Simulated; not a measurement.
# Ti2NS2 MXene monolayer: dipole of the cell against applied field, fitted and tested on a withheld row

System: Ti2NS2 MXene monolayer, 2 S, 2 Ti and 1 N in the cell. Cell as run: a = 3.145, b = 3.145, c = 23.422 Å, angles 90.0, 90.0, 120.0°, 5 atoms. From the study “Ti2NS2 MXene monolayer in a perpendicular field”.

Method: plane-wave DFT, PBE-D3(BJ), built-in PAW; response to a field along the normal, atoms held. The program's warnings: xc potential rough in thin density. There is no gap over 0.03 eV, with or without the field. The first relaxation ran with spin and lost its moment, and the later runs have none; other magnetic states were not tried.

The table, with one value held back:

| applied field (V/Å) | dipole of the cell (e·Å) |
| --- | --- |
| -0.25 | ? |
| -0.03 | -0.0104 |
| 0 | 0.0000 |
| 0.03 | 0.0104 |
| 0.15 | 0.0522 |
| 0.25 | 0.0870 |

Fit the rows given and predict the dipole of the cell at applied field = -0.25 V/Å.

**Law.** In a weak field the induced dipole is proportional to the field, so the points should lie on a straight line whose intercept is the permanent dipole. In symbols, p = c0 + c1 F, with dipole of the cell in e·Å.

**Fit.** Least squares on 5 rows: the means are 0.08 for F and 0.02784 for the value; the sums about the means are Sxx = 0.0548 and Sxy = 0.019068. So c1 = Sxy/Sxx = 0.347956 and c0 = 0.02784 − c1 × 0.08 = 3.5036e-6.

| applied field (V/Å) | computed | fit | computed − fit |
| --- | --- | --- | --- |
| -0.03 | -0.0104 | -0.01044 | 0.00004 |
| 0 | 0.0000 | 0.00000 | 0.00000 |
| 0.03 | 0.0104 | 0.01044 | -0.00004 |
| 0.15 | 0.0522 | 0.05220 | 0.00000 |
| 0.25 | 0.0870 | 0.08699 | 0.00001 |

The slope, 0.348 e Å²/V, is the response of the cell; times 14.40 eV Å it is a polarisability volume α of 5.01 Å³. Over the cell's area of 8.565 Å², 4πα/A = 7.35 Å, which in a slab model is d (1 − 1/ε).

**Prediction.** At applied field = -0.25 V/Å the law predicts -0.08699 e·Å. The computed value is -0.0870 e·Å, within one unit of its last digit of the prediction. The row lies beyond the fitted rows, so this is an extrapolation. The miss is of the size of the rounding of the printed values.

Measured cost of this study's runs, whether or not they are used above (PBE-D3(BJ), Ti2S2N, 5 atoms, k-mesh 18×18×1, cutoff 420 eV), all on 4 threads of Intel Xeon Platinum 8259CL at 2.50GHz (Skylake/Cascade Lake), shared host:

| run | runs | wall time |
| --- | --- | --- |
| SCF, bands and DOS | 2 | 21 to 23 s each |
| SCF and bands | 4 | 8 to 9.2 s each |

[Hosts, paths, dates, database ids (printed as entryN), source tags and the programs' standing remarks are cut or masked in the printed files.]

[Maps of the electrostatic potential energy from the program leave out the sawtooth potential of an applied field or a dipole correction, so their vacuum need not be flat; planar profiles and work functions include it.]
